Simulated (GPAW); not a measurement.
# Quasiparticle gap of ZrS2 (1T monolayer) in GPAW, part 2 of 2

Aim: the G0W0 gap of ZrS2 (1T monolayer) on LDA, step by step.

GPAW 26.7.0; LDA and many-body steps on it, plane waves. Known limits of the many-body steps: not at the basis limit; no spin-orbit coupling.

So far. Step 4 (Bands along the symmetry lines): The gap is 0.949 eV, as in the run before at this level. Step 5 (Empty states on the mesh, 9×9×1 mesh, 270 bands): On this mesh the gap is 0.973 eV.

**6. Screening and self-energy, 9×9×1 mesh, 120 bands, screening to 48 eV**

G0W0 replaces the xc potential by the self-energy, built once from these orbitals. Only a window of levels is corrected, while the sums run over the empty bands that the input names.

This step: G0W0 on LDA, plane waves, PAW.

The input, run.py:

```python
import json
import numpy as np
from gpaw.mpi import world
from gpaw.response.g0w0 import G0W0

gw = G0W0('full.gpw',
    filename='gw',
    kpts=[0, 9],
    bands=(10, 14),
    ecut=48,
    nbands=120,
    truncation='2D',
    integrate_gamma='sphere',
    q0_correction=True,
    frequencies={'type': 'nonlinear', 'domega0': 0.15, 'omega2': 15.0},
    eta=0.1,
    nblocksmax=True)
gw.calculate()
res = {mode: {k: v for k, v in r.items() if k != 'sigma_eskwn'}
       for mode, r in gw.all_results.items()}

if world.rank == 0:
    with open('result.json', 'w') as f:
        json.dump(res, f, default=lambda x: x.tolist())
```

On the command line:

```
$ mpirun -n 4 gpaw python run.py
```

Numbers of over 12 decimals in the logs are rounded to 6 here.

Output:

```text
Using integrator: PointIntegrator
NonLinearFrequencyDescriptor(from 0.000 to 95.411 eV, 176 points)
Nonperiodic BCs:  [False False  True]
Using integrator: PointIntegrator
NonLinearFrequencyDescriptor(from 0.000 to 95.411 eV, 176 points)
Nonperiodic BCs:  [False False  True]
Applying analytical 2D correction to W:
    Evaluating Gamma point contribution to W on a 17x17x1 grid
  ___  _ _ _
 |   || | | |
 | | || | | |
 |__ ||_____|
 |___|

BZ k-points: Symmetries present (total): 12

  [... matrices ...]
81 k-points: 9 x 9 x 1 Monkhorst-Pack grid
12 k-points in the irreducible part of the Brillouin zone
       k-points in crystal coordinates                weights
   0:     0.00000000    0.00000000    0.00000000          1/81
   1:     0.11111111    0.00000000    0.00000000          6/81
   2:     0.22222222   -0.11111111    0.00000000          6/81
   3:     0.22222222    0.00000000    0.00000000          6/81
   4:     0.33333333   -0.11111111    0.00000000         12/81
   5:     0.33333333    0.00000000    0.00000000          6/81
   6:     0.33333333    0.33333333    0.00000000          2/81
   7:     0.44444444   -0.22222222    0.00000000          6/81
   8:     0.44444444   -0.11111111    0.00000000         12/81
   9:     0.44444444    0.00000000    0.00000000          6/81
          ...
  11:     0.44444444    0.44444444    0.00000000          6/81

Distributing spins, k-points and bands (1 x 2 x 4) over 1 process
Number of blocks: 4

Quasi particle states:
k-points (IBZ indices): [0, 9]
Band range: (10, 14)
  [... matrices ...]
Computational parameters:
Plane wave cut-off: 48 eV
Number of bands: 120
Coulomb cutoff: 2D
Broadening: 0.1 eV

fxc modes: GW
Kernel: RPA
Using full-frequency real axis integration
Summing all q:

Calculating screened Coulomb potential
2D Coulomb truncation
NonLinearFrequencyDescriptor(from 0.000 to 95.411 eV, 176 points)
Removing empty qpoint cache files...

Calculating chi0 body with:
    Ground state adapter containing:
    Number of spins: 1
    Number of kpoints: 81
    Number of irreducible kpoints: 12
    Number of completely occupied states: 12
    Number of partially occupied states: 12
    Occupied states memory: 4.15283203125 M / cpu

    Linear response parametrization:
    q_c: [0.0, 0.0, 0.0]
    Number of frequency points: 176
    Planewave cutoff: 48.0
    Number of bands: 120
    Number of planewaves: 113
    Broadening (eta): 0.1
    comm.size: 4
    kncomm.size: 1
    blockcomm.size: 4

    Memory estimate of potentially large arrays:
        chi0_wGG: 8.572937 M / cpu
Integrating chi0 body.

Symmetries of q_c:
    Direct symmetries (Uq -> q): 12
    Indirect symmetries (TUq -> q): 0
In total 12 allowed symmetries.

  [... matrices ...]
12 groups of equivalent kpoints. 85.185185% reduction.

Integral kind: spectral function
Integrating chi0 head and wings.

Symmetries of q_c:
    Direct symmetries (Uq -> q): 12
    Indirect symmetries (TUq -> q): 0
In total 12 allowed symmetries.

  [... matrices ...]
12 groups of equivalent kpoints. 85.185185% reduction.

Integral kind: spectral function wings

Calculating chi0 body with:
    Ground state adapter containing:
    Number of spins: 1
    Number of kpoints: 81
    Number of irreducible kpoints: 12
    Number of completely occupied states: 12
    Number of partially occupied states: 12
[... the further q-points ...]

Results:
f:      Occupation numbers
eps:     KS-eigenvalues [eV]
vxc:     KS vxc [eV]
exx:     Exact exchange [eV]
sigma:   Self-energies [eV]
dsigma:  Self-energy derivatives
Z:       Renormalization factors
qp:      QP-energies [eV]

k-point 0 (0): (0.000, 0.000, 0.000)                GW
band       f     eps     vxc     exx   sigma  dsigma       Z      qp
                                                                   GW
  10   1.000  -1.698 -16.191 -18.053   1.714  -0.364   0.733  -1.807
  11   1.000  -1.698 -16.191 -18.053   1.714  -0.364   0.733  -1.806
  12   0.000  -0.136 -16.321 -10.642  -3.592  -0.369   0.731   1.389
  13   0.000  -0.136 -16.321 -10.642  -3.592  -0.369   0.731   1.389

k-point 1 (9): (0.444, 0.000, 0.000)                GW
band       f     eps     vxc     exx   sigma  dsigma       Z      qp
                                                                   GW
  10   1.000  -2.953 -14.939 -17.701   2.347  -0.428   0.700  -3.244
  11   1.000  -2.669 -15.727 -18.199   2.156  -0.388   0.720  -2.896
  12   0.000  -0.724 -15.082 -10.309  -3.008  -0.362   0.734   0.572
  13   0.000   1.736 -18.284 -11.212  -4.628  -0.444   0.692   3.428
```

Run time: 2.3 min. Hardware: 4 MPI ranks of Arm Neoverse V1, shared host; peak memory 1.9 GiB.

This step gave:

- G0W0 gap on the points computed: 2.379 eV
- least direct G0W0 gap on the computed points: 3.196 eV
- Z at the valence top: 0.7329
- Z at the conduction bottom: 0.7343
- starting gap on the mesh: 0.9734 eV
- k of the valence top: 0, 0, 0
- k of the conduction bottom: 0.4444, 0, 0

The gap on the mesh goes from 0.97 eV to 2.38 eV, a correction of +1.41 eV. The start differs from the 0.95 eV found before because the two sample other k points.

Limits: finite bands, cutoff and mesh; no spin-orbit coupling. v1 is the top filled band, c1 the lowest empty one. The levels before and after the correction (eV, zero at the valence-band top of each column):

```
           conduction bottom  valence top
Kohn-Sham               0.97         0.00
     G0W0               2.38         0.00
```

```
                    level  energy (eV)
Kohn-Sham         Γ v2-v1        0.000
Kohn-Sham         Γ c1-c2        1.562
Kohn-Sham  (0.444 0 0) v2       -1.256
Kohn-Sham  (0.444 0 0) v1       -0.971
Kohn-Sham  (0.444 0 0) c1        0.973
Kohn-Sham  (0.444 0 0) c2        3.433
     G0W0         Γ v2-v1        0.000
     G0W0         Γ c1-c2        3.196
     G0W0  (0.444 0 0) v2       -1.438
     G0W0  (0.444 0 0) v1       -1.090
     G0W0  (0.444 0 0) c1        2.379
     G0W0  (0.444 0 0) c2        5.234
```

**7. Where the time went**

Times are wall times on 4 MPI ranks of Arm Neoverse V1, shared host, good to a factor of about two.

```
                          step     time  share  memory (GiB)
                    relaxation     57 s   17 %          0.98
                  ground state      9 s    3 %          0.71
bands along the symmetry lines     12 s    4 %          0.78
      empty states on the mesh  1.9 min   35 %           4.6
     screening and self-energy  2.3 min   41 %           1.9
```

**8. Results**

```
LDA gap                              : 0.95 eV, indirect
G0W0 gap on the mesh                 : 2.38 eV
G0W0 gap over the zone (rigid shift) : 2.35 eV
GW settings                          : 9×9×1 mesh, 120 bands, screening to 48 eV, full frequency, Hilbert transform
known limits                         : not at the basis limit; no spin-orbit coupling
```

In words: G0W0 moves the gap on the mesh from 0.97 eV to 2.38 eV (+1.41 eV), with Z of 0.73 and 0.73 at the edges. The mesh misses the band edges by 0.02 eV in all; a rigid shift gives 2.35 eV for the zone. Only 2 of the mesh's irreducible points were corrected, so a valley elsewhere could overtake. Bands and cutoff are finite, so the gap is not at the basis limit. The miss can reach some tenths of an eV and take either sign; the mesh is an error of its own. These stock PAW sets were not made for GW. In the G0W0 run levels were corrected at 2 k points alone, so a gap called «on the mesh» is the least over those, and an edge elsewhere would be missed. The many-body steps are scalar-relativistic: spin-orbit coupling is not in them.

[Paths, hosts, dates, memory and timing lines, banners, echoed tables and standing remarks are left out of the program output.]

[Logs are printed without paths, hosts, clocks, repeated set-up lines and the standing remarks that a program may print on its own settings, such as how far it seeks lower states.]

[Runs of the session that timed out or met a known fault of the program may be left out.]

[Hosts, paths, dates, database ids (printed as entryN), source tags and the programs' standing remarks are cut or masked in the printed files.]
